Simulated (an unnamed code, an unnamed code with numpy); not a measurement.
## Zn2SeS ([001] superlattice of 3 + 3 monolayers, cell built by hand): Seebeck coefficient, 300 K against p-type doping, fitted and tested on a withheld row

The structure was built from a prototype and need not be the compound's stable phase.

System: Zn2SeS ([001] superlattice of 3 + 3 monolayers, cell built by hand), 6 Zn, 3 Se and 3 S in the cell, space group P-4m2. Cell as run: a = 3.913, b = 3.913, c = 16.553 Å, angles 90.0, 90.0, 90.0°, 12 atoms.

Method: DFT r2SCAN, scalar-relativistic, plane waves, PAW; PAW set soft_1 (unnamed code). Settings shared by all rows: cutoff 500 eV. Semilocal functionals usually give gaps that are too small, and light masses that are too light along with them. Spin–orbit coupling is left out, which can shift and split bands of the heavier elements. The cell was built by hand with ideal stacking and relaxed free-standing, without a substrate.

Boltzmann transport in rigid bands with a constant relaxation time, without phonon drag. Mean of the diagonal.

Computed values, one withheld:

| p-type doping (cm⁻³) | Seebeck coefficient, 300 K (μV/K) |
| --- | --- |
| 1.000e17 | 763.7 |
| 1.000e18 | 565.3 |
| 3.000e18 | 470.7 |
| 1.000e19 | 367.4 |
| 3.000e19 | ? |
| 1.000e20 | 175.5 |
| 3.000e20 | 101.1 |
| 1.000e21 | 56.4 |

Fit the rows given and predict the Seebeck coefficient, 300 K at p-type doping = 3.000e19 cm⁻³.

**Law.** For a non-degenerate semiconductor the Seebeck coefficient moves by (k/e) ln 10 = 198 μV/K for each decade of carriers, a straight line in log10 n. Only rows with |S| over 200 μV/K (a picked bound, near the onset of degeneracy) and past any maximum of |S| are used. In symbols, S = c0 + c1 log10 n, with Seebeck coefficient, 300 K in μV/K.

**Fit.** Least squares on 4 rows: the means are 18.1193 for log10 n and 541.775 for the value; the sums about the means are Sxx = 2.17065 and Sxy = -430.203. So c1 = Sxy/Sxx = -198.191 and c0 = 541.775 − c1 × 18.1193 = 4132.85.

| p-type doping (cm⁻³) | log10 n | computed | fit | computed − fit |
| --- | --- | --- | --- | --- |
| 1.000e17 | 17 | 763.7 | 763.60 | 0.10 |
| 1.000e18 | 18 | 565.3 | 565.41 | -0.11 |
| 3.000e18 | 18.477 | 470.7 | 470.87 | -0.17 |
| 1.000e19 | 19 | 367.4 | 367.22 | 0.18 |

The slope is -198 μV/K a decade, 100 % of the non-degenerate 198.

**Prediction.** At p-type doping = 3.000e19 cm⁻³, log10 n = 19.477, so the law predicts 272.68 μV/K. The computed value is 274.1 μV/K, 1.42 above the prediction (0.5 % of it). The row lies beyond the fitted rows, so this is an extrapolation. The miss is 9.7 times the rms residual of the fit, 0.15.

Measured cost of this study's runs, whether or not they are used above (unnamed code, r2SCAN, Zn2SeS, 12 atoms, cutoff 500 eV), all on 4 threads of Arm Neoverse V1, shared host:

| run | k-mesh | dense mesh | runs | wall time |
| --- | --- | --- | --- | --- |
| SCF | 6×6×1 | – | 1 | 17 s |
| cell relaxation | 6×6×2 | – | 3 | 59 s to 1.9 min each |
| SCF, dense-mesh levels and bands, from a saved state | 6×6×2 | 10×10×4 | 1 | 2.3 min |
| SCF and states at listed k-points, from a saved state | 6×6×2 | – | 1 | 2.6 min |

Each time is that of one step. Some steps read the files of earlier runs, which need not all be listed here.

[Hosts, paths, dates, database ids (printed as entryN), source tags and the programs' standing remarks are cut or masked in the printed files.]
